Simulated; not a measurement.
# Simulated STM of 1T-BiSeBr, 2 layers, AA, part 2 of 2

What would an STM show on 1T-BiSeBr, 2 layers, AA at several biases?

Plane-wave DFT, r2SCAN-D4, built-in PAW (the session's first sound run).

So far. Step 2 (Relaxing the slab): The lattice constant a goes from 4.220 to 4.137 Å.

### 3. Images and spectra (continued)

Band density in the ca plane at fractional y = 0.000, with atoms of Bi within 0.2 Å of it.

Ten even steps from '0' (-0.01 Å⁻³) to '9' (0.14 Å⁻³), each cell a mean:
```
00000000000011112562342111111011112651431111
00000000000111112365432222111111112465322222
00000000000112332234433443211112222233333443
00000000001124565322235666421123543211235665
00000000001135897421236898532235775211246887
00000000001136997421236898632236875311246897
00000000001125776321235787532124664211245776
00000000000123443222334554321123332222334554
00000000000111222345433332211111212345332332
00000000000011112464332211111111112563321111
00000000000001112560352111111001113640441111
```
Columns run along c (16.0 Å, from fractional 0.12 to 0.71 of the cell), rows up along a (4.1 Å). Atoms in or near the plane, at fractional coordinates: Bi at (0.39, 0.00), Bi at (0.63, 0.00).

Band density in the ca plane at fractional y = 0.000, with atoms of Bi within 0.2 Å of it.

Values in units of 1e-4 Å⁻³, 6 rows by 16 columns, each cell a mean:
```
0.0 0.0 0.0 0.0 0.0 0.0 0.0 0.2 0.3 0.1 0.1 0.0 0.1 0.9 4.2 1.1
0.0 0.0 0.0 0.0 0.0 0.0 0.0 0.1 0.1 0.0 0.0 0.0 0.1 0.4 1.1 0.4
0.0 0.0 0.0 0.0 0.0 0.0 0.0 0.0 0.0 0.0 0.0 0.0 0.1 0.1 0.1 0.0
0.0 0.0 0.0 0.0 0.0 0.0 0.0 0.0 0.0 0.0 0.0 0.0 0.1 0.1 0.2 0.1
0.0 0.0 0.0 0.0 0.0 0.0 0.0 0.1 0.2 0.0 0.1 0.0 0.1 0.5 1.9 0.6
0.0 0.0 0.0 0.0 0.0 0.0 0.0 0.2 0.2 0.1 0.1 0.0 0.1 1.1 4.9 1.4
```
Columns run along c (16.0 Å, from fractional 0.05 to 0.65 of the cell), rows up along a (4.1 Å). Atoms in or near the plane, at fractional coordinates: Bi at (0.39, 0.00), Bi at (0.63, 0.00).

Over the biases and setpoints the corrugation runs from 0.18 to 0.89 Å.

### 4. Varying the input

A run with a changed input: it repeats the earlier run that gave the images with kpoints.mp_grid.grid from [18, 18, 1] to [4, 4, 1]; its output block differs too.

Input file input.yaml:

```yaml
crystal:
  lattice:
    - [4.1368766983, 0.0, 0.0]
    - [-2.0684383492, 3.5826403131, 0.0]
    - [0.0, 0.0, 26.9616396089]
  atoms:
    - { symbol: Br, position: [0.6666666667, 0.3333333333, 0.315262726] }
    - { symbol: Bi, position: [0.0, 0.0, 0.3861470993] }
    - { symbol: Se, position: [0.3333333333, 0.6666666667, 0.4434052283] }
    - { symbol: Br, position: [0.6666666667, 0.3333333333, 0.5566563139] }
    - { symbol: Bi, position: [0.0, 0.0, 0.6275217548] }
    - { symbol: Se, position: [0.3333333333, 0.6666666667, 0.684737274] }
kpoints:
  mp_grid: { grid: [4, 4, 1] }
hamiltonian:
  xc: r2scan
  dispersion: d4
scf:
  occupations: { method: fermi_dirac, width: 0.05 }
  convergence: { dr2_threshold: 1.0e-09 }
  n_extra_bands: 13
efield:
  axis: 3
  dipole_correction: true
  ramp_position: 0.97
  ramp_width: 0.06
output:
  band_densities: [{ e_range: [-2.0, 0] }, { e_range: [0, 2.0] }]
  write_potential: true
  write_density: true
  volumetric_format: npy
```

Run with:

```console
$ dft run input.yaml --threads 4 --pin off --max-ram 6144MiB --backend cpu --events-out ev --progress --plain --runs-dir out
```

Wall time 22 s (4 threads of Arm Neoverse N1, shared host); peak memory 1.4 GiB; 74 s of CPU time.

| quantity | this run | earlier run | difference |
| --- | --- | --- | --- |
| dipole along the normal (e·Å) | 0.05735 | 0.06276 | -0.0054 |
| decay constant at -2 V (Å⁻¹) | 1.406 | 1.406 | -1.3e-4 |
| corrugation at -2 V, setpoint from 2.5 Å (Å) | 0.8353 | 0.8866 | -0.051 |
| decay constant at +2 V (Å⁻¹) | 1.087 | 1.055 | 0.033 |
| corrugation at +2 V, setpoint from 2.5 Å (Å) | 0.3934 | 0.3873 | 0.0061 |

What moves beyond 0.01 in its unit (for the dipole 0.5 % and 5e-5 e·Å, for corrugations under 0.1 Å a tenth of their size): dipole along the normal (-0.00542 e·Å), corrugation at -2 V, setpoint from 2.5 Å (-0.0513 Å) and decay constant at +2 V (+0.0325 Å⁻¹).

The change shows in the results, which are not taken further.

### 5. A changed input

Another changed input: it repeats the earlier run that gave the images with efield.ramp_width from 0.06 to 0.04, efield.dipole_correction from true to false and efield.amplitude to 0.05; its output block differs too.

input.yaml, as its differences from that of step 4:

```diff
@@ -13,3 +13,3 @@
 kpoints:
-  mp_grid: { grid: [4, 4, 1] }
+  mp_grid: { grid: [18, 18, 1] }
 hamiltonian:
@@ -23,5 +23,6 @@
   axis: 3
-  dipole_correction: true
+  dipole_correction: false
   ramp_position: 0.97
-  ramp_width: 0.06
+  ramp_width: 0.04
+  amplitude: 0.05
 output:
```

Run time: 2.2 min. Hardware: 4 threads; peak memory 2 GiB; 8.8 min of CPU time.

| quantity | this run | earlier run | difference |
| --- | --- | --- | --- |
| dipole along the normal (e·Å) | 0.1717 | 0.06276 | 0.11 |
| decay constant at -2 V (Å⁻¹) | 1.453 | 1.406 | 0.047 |
| corrugation at -2 V, setpoint from 2.5 Å (Å) | 0.8609 | 0.8866 | -0.026 |
| decay constant at +2 V (Å⁻¹) | 1.108 | 1.055 | 0.054 |
| corrugation at +2 V, setpoint from 2.5 Å (Å) | 0.3609 | 0.3873 | -0.026 |

The applied field differs between the two, so the dipoles differ in any case.

With the dipole correction off, the periodic images add a field of their own to the typed one.

Besides the dipole, what moves beyond 0.01 in its unit (for the dipole 0.5 % and 5e-5 e·Å, for corrugations under 0.1 Å a tenth of their size): decay constant at +2 V (+0.0539 Å⁻¹), decay constant at -2 V (+0.0475 Å⁻¹), corrugation at +2 V, setpoint from 2.5 Å (-0.0264 Å) and corrugation at -2 V, setpoint from 2.5 Å (-0.0257 Å).

These numbers are not those of the isolated slab.

### 6. What came out

```yaml
filled_states_sample_bias_minus_2_v_setpoint_the_mean_density_at_2p5_a: corrugation 0.89 Å, highest over Se
filled_states_sample_bias_minus_2_v_setpoint_the_mean_density_at_4_a: corrugation 0.37 Å, highest over Se
filled_states_sample_bias_minus_3_v_setpoint_the_mean_density_at_2p5_a: corrugation 0.78 Å, highest over Se
filled_states_sample_bias_minus_3_v_setpoint_the_mean_density_at_4_a: corrugation 0.34 Å, highest over Se
empty_states_sample_bias_plus_0p8_v_setpoint_the_mean_density_at_4_a: corrugation 0.31 Å, highest over Bi
empty_states_sample_bias_plus_2_v_setpoint_the_mean_density_at_2p5_a: corrugation 0.39 Å, highest over Se
empty_states_sample_bias_plus_2_v_setpoint_the_mean_density_at_4_a: corrugation 0.18 Å, highest over Se
empty_states_sample_bias_plus_3_v_setpoint_the_mean_density_at_2p5_a: corrugation 0.56 Å, highest over Se
empty_states_sample_bias_plus_3_v_setpoint_the_mean_density_at_4_a: corrugation 0.21 Å, highest over Se
```

In words: The bright spots lie over Se in the filled states and over Bi or, by bias and height, over Se in the empty states, with corrugations from 0.18 to 0.89 Å. Between 3 and 5 Å the density falls as exp(−2κz) with κ from 1.04 to 1.48 Å⁻¹, so the current drops by a factor of 8.1 to 19 per ångström. Biases count from the Fermi level of the run, which lies in the gap, so windows that don't reach a band edge give no image. The Tersoff-Hamann model takes an s-wave tip and leaves out forces between tip and sample. Images nearer than 3 Å are at the edge of what it can describe. Spin-orbit coupling is left out, which matters for the bands of elements this heavy.

[Logs are printed without paths, hosts, clocks, repeated set-up lines and the standing remarks that a program may print on its own settings, such as how far it seeks lower states.]

[Hosts, paths, dates, database ids (printed as entryN), source tags and the programs' standing remarks are cut or masked in the printed files.]
